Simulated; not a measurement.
Computed results, one entry a study.

**Surface bands of W(100), 15 layers**

The cell holds 15 atoms: 15 W. Its edges and angles: a = 3.160 Å, b = 3.160 Å, c = 40.120 Å, α = 90.0°, β = 90.0°, γ = 90.0°. Vacuum lies along c.

```yaml
method: plane-wave DFT, PBE, built-in PAW (and 2 further levels or steps)
program: unnamed code
settings_of_one_run: cutoff 420 eV, 12×12×1 k-mesh, Fermi-Dirac occupations, smearing width 0.05 eV, surface W(100), 15 layers, PAW set soft 2
cost: 5 runs, 66 min in all on 4 threads of Arm Neoverse V2, shared host (the runs of this entry)
notes: The program’s warnings: xc potential rough in thin density. The slab has an inversion centre, so with spin-orbit coupling every level stays doubly degenerate, and a Rashba splitting of one face can’t be read off as a split pair. The in-plane lattice is held at a typed value, so part of the relaxation answers the strain against the functional’s own lattice constant. Image-potential states are missing at this level, since the potential falls off too fast in the vacuum.
work_function: 4.11 eV
surface_weighted_level_nearest_the_fermi_level_at_the_zone_centre: -0.255 eV
surface_weighted_level_nearest_the_fermi_level_at_m: 1.95 eV
```

5 levels at the symmetry points, from 3 eV under the Fermi level to 2.0 eV over it, pass the bound for weight on the outer layers; the nearest lies at -0.26 eV at Γ. Levels are listed where the outer two layers of both faces together hold 0.3 more of the projected weight than an even spread would give them (0.9 at most); these levels are without spin-orbit coupling; free-electron-like surface states are only partly caught by such projections, and levels that are merely confined by the slab can pass too.

[Logs are printed without paths, hosts, clocks, repeated set-up lines and the standing remarks that a program may print on its own settings, such as how far it seeks lower states.]

[Hosts, paths, dates, database ids (printed as entryN), source tags and the programs' standing remarks are cut or masked in the printed files.]

[Maps of the electrostatic potential energy from the program leave out the sawtooth potential of an applied field or a dipole correction, so their vacuum need not be flat; planar profiles and work functions include it.]
